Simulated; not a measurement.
# W/1 ML Co on W(001), 2 substrate layers: parallel and opposed starts, part 2 of 2

Aim: find out whether W/1 ML Co on W(001), 2 substrate layers carries moments, and which collinear order costs least.

Plane-wave spin-polarised DFT; first run at PBE; each input names its own settings.

So far. Step 4 (Order 1, typed as ferro +): The run ends non-magnetic by the rule used here (no moment over 0.15 μB; the largest is 0.000).

### 5. Run 2 (antiferro q=(1/2,1/2,0) +−)

Level of this step: PBE; plane-wave spin-polarised DFT, collinear, PAW, self-consistent single point; PAW set soft_1.

Wavevectors q are in fractions of the reciprocal vectors of the first cell as typed.

Now an order with opposed moments, at the same cutoff and smearing.

The cell is doubled to 8 atoms to hold this order.

Input file input.yaml:

```yaml
crystal:
  lattice:
    - [6.32938, 0.0, 0.0]
    - [3.16469, 3.16469, 0.0]
    - [0.0, 0.0, 18.30896]
  atoms:
    - { symbol: W, position: [0.0, 0.0, 0.38997539] }
    - { symbol: W, position: [0.5, 0.0, 0.38997539] }
    - { symbol: W, position: [0.0, 0.5, 0.46446699] }
    - { symbol: W, position: [0.5, 0.5, 0.46446699] }
    - { symbol: Co, position: [0.0, 0.0, 0.55113927], spin: 2.0 }
    - { symbol: Co, position: [0.5, 0.0, 0.55113927], spin: -2.0 }
    - { symbol: W, position: [0.0, 0.5, 0.60638136] }
    - { symbol: W, position: [0.5, 0.5, 0.60638136] }
magnetization:
  spin_polarized: true
kpoints:
  mp_grid: { grid: [5, 10, 1] }
hamiltonian:
  xc: pbe
  pseudopotentials: { kind: paw, paw: { folder: soft_1 } }
scf:
  occupations: { method: fermi_dirac, width: 0.15 }
  lower_state_search: "off"
checkpoint:
  write: ground.run
  compress: false
  write_wavefunctions: false
  write_every: 100000
```

Command:

```sh
$ dft run input.yaml --threads 4 --pin off --max-ram 8192MiB --backend cpu --events-out ev --progress --plain --runs-dir out
```

Numbers of over 12 decimals in the logs are rounded to 6 here.

The program printed:

```text
[...]
Crystal: 8 atoms, lattice volume = 366.738 Å³
Basis set: ecut = 420 eV, 7229 PW (Γ)
Bands: 76, of which v1, the nominal top of the filled ones, is band 59 counted from 1 (58 counted from 0)
Symmetry: 8 space group operations
[...]
k-points: 12 of 50
[...]
Starting moments: Σ|m| = 4 μB on 2 of 8 sites
Starting magnetic order: antiferromagnet; a translation exchanges its spin sublattices: spin-degenerate at every k-point
[...]
the translation (0.5, 0, 0) carries every atom to within crystal.symmetry.tolerance of an atom of its element with the starting moment reversed, but both spin channels are solved: the dense FFT box has an odd point count along it
SCF iter   1: F=—  HF=-72567.517530 eV  |F-HF|=—  |Δ(HF+E_count)|=         —  Δρ=7.45e-2 (↑7.45e-2 ↓7.45e-2)  dr2=1.20e2  dr2_m=7.61e0  M=-0.000 μB ∫|m|=1.137 μB  β_m=0.30  ethr=3.10e-3  ⟨swp⟩=8.5  Hψ=8301  notcnv=0
[...]
SCF iter  29: F=-72557.656757 eV  HF=-72557.656757 eV  |F-HF|=9.17e-10  |Δ(HF+E_count)|=   2.03e-8  Δρ=8.37e-7 (↑4.76e-7 ↓8.37e-7)  dr2=1.95e-9  dr2_m=1.10e-9  M=0.000 μB ∫|m|=1.165 μB  ethr=8.06e-12  ⟨swp⟩=1.2  Hψ=5575  notcnv=0
SCF 1 converged in 29 iterations: F = -72557.656757 eV  dr2 = 1.95e-9
[...]
SCF converged after 29 iterations
Magnetization: 0.0000 μB (59.0000 up, 59.0000 down)
Absolute magnetization: 1.1672 μB (∫|ρ↑−ρ↓|, with the PAW one-centre terms)
[...]
Per-site moments (μB) at R_I (Å): [(0.027086, 1.081014), (-0.027091, 1.081014), (9.753266783584057e-7, 1.071801), (9.75326678325863e-7, 1.071801), (0.448524, 1.012989), (-0.448515, 1.012989), (-1.0414988101612334e-6, 1.012989), (-1.0414988100614753e-6, 1.012989)]
Free energy (F): -72557.656757 eV
[...]
Internal energy: -72556.906234 eV  (E = F + TS)
E sigma→0 (E₀):  -72557.281496 eV
Entropy (-TS):   -0.750523 eV (-93.815 meV/atom)
Fermi energy:    4.266043 eV
[...]
```

Run time: 35 s. Hardware: 4 threads of Arm Neoverse V2, shared host; peak memory 1.1 GiB; 2.3 min of CPU time.

Site moment by atom:

```
atom  site moment (μB)
  W1             0.027
  W2            -0.027
  W3             0.000
  W4             0.000
 Co5             0.449
 Co6            -0.449
  W7             0.000
  W8             0.000
```

The run ends antiferromagnetic, with moments up to 0.449 μB, 0.501 meV an atom below the first run in free energy.

### 6. Order 3, typed as antiferro q=(0,1/2,0) +−

The density is converged from the given moments; the state reached depends on that start.

The cell is doubled to 8 atoms to hold this order.

This run holds the same structure in another cell (a 6.329 → 3.165 Å, b 4.476 → 6.329 Å, γ 45.0 → 90.0°).

input.yaml, the sections that differ from step 5:

```yaml
crystal:
  lattice:
    - [3.16469, 0.0, 0.0]
    - [0.0, 6.32938, 0.0]
    - [0.0, 0.0, 18.30896]
  atoms:
    - { symbol: W, position: [0.0, 0.0, 0.38997539] }
    - { symbol: W, position: [0.0, 0.5, 0.38997539] }
    - { symbol: W, position: [0.5, 0.25, 0.46446699] }
    - { symbol: W, position: [0.5, 0.75, 0.46446699] }
    - { symbol: Co, position: [0.0, 0.0, 0.55113927], spin: 2.0 }
    - { symbol: Co, position: [0.0, 0.5, 0.55113927], spin: -2.0 }
    - { symbol: W, position: [0.5, 0.25, 0.60638136] }
    - { symbol: W, position: [0.5, 0.75, 0.60638136] }
kpoints:
  mp_grid: { grid: [10, 5, 1] }
# magnetization, hamiltonian, scf, checkpoint: as in step 5
```

The program printed:

```text
[...]
Crystal: 8 atoms, lattice volume = 366.738 Å³
Basis set: ecut = 420 eV, 7175 PW (Γ)
Bands: 76, of which v1, the nominal top of the filled ones, is band 59 counted from 1 (58 counted from 0)
Symmetry: 4 space group operations
[...]
k-points: 18 of 50
[...]
Starting moments: Σ|m| = 4 μB on 2 of 8 sites
[...]
Free energy (F): -72557.652749 eV
[...]
Internal energy: -72556.878184 eV  (E = F + TS)
E sigma→0 (E₀):  -72557.265466 eV
Entropy (-TS):   -0.774565 eV (-96.821 meV/atom)
Fermi energy:    4.269884 eV
[...]
[key lines of the parts left out:]
SCF converged after 44 iterations
Magnetization: -0.0000 μB (59.0000 up, 59.0000 down)
```

It took 90 s on 4 threads; peak memory 1.3 GiB.

The site moment vanishes on all atoms.

The run ends non-magnetic by the rule used here (no moment over 0.15 μB; the largest is 0.000).

### 7. Energies of the orders

Lowest of the starts tried; no proof of the ground state; «order kept» is no where a typed moment turned over or fell under 0.15 μB. Ranking, by row:

```
               typed order        final state  order kept  energy over the lowest (meV an atom)  energy (meV a magnetic atom)  largest moment (μB)  net moment (μB a cell)  atoms
antiferro q=(1/2,1/2,0) +-  antiferromagnetic         yes                                     0                             0                0.449                       0      8
  antiferro q=(0,1/2,0) +-       non-magnetic          no                                 0.501                         2.004                    0                       0      8
                   ferro +       non-magnetic          no                                 0.501                         2.004                    0                       0      4
```

### 8. Outcome

```
lowest state found                : antiferromagnetic (typed antiferro q=(1/2,1/2,0) +−)
largest site moment in that state : 0.449 μB
net moment a cell in that state   : 0 μB
next state                        : non-magnetic, 2.00 meV a magnetic atom higher
```

What this shows: Of the runs that finished, the antiferromagnetic state from the start «antiferro q=(1/2,1/2,0) +−» lies lowest, with moments up to 0.449 μB, 2.0 meV a magnetic atom below the next, a non-magnetic state. That difference is the free energy gained by forming the moments at this smearing; at zero width it is larger. 2 of 3 starts lost or turned typed moments, so their energies belong to the state reached, not the one typed. These are free energies at a smearing of 0.15 eV.

**Limits.** Only free energies at a smearing of 0.15 eV are compared; with states at the Fermi level the differences shift at zero width. Only the starts of this study were tried; further patterns, canted and longer-period orders are not in the ranking. The program's own search for lower states was off in the run that this rests on.

[Logs and program files are shortened in this print: banners, set-up blocks, solver, clock and traceback lines can be left out without a mark of their own.]

[Logs are printed without paths, hosts, clocks, repeated set-up lines and the standing remarks that a program may print on its own settings, such as how far it seeks lower states.]

[Hosts, paths, dates, database ids (printed as entryN), source tags and the programs' standing remarks are cut or masked in the printed files.]

[Where a cell is said to come from a database of computed structures, the database is the Materials Project.]
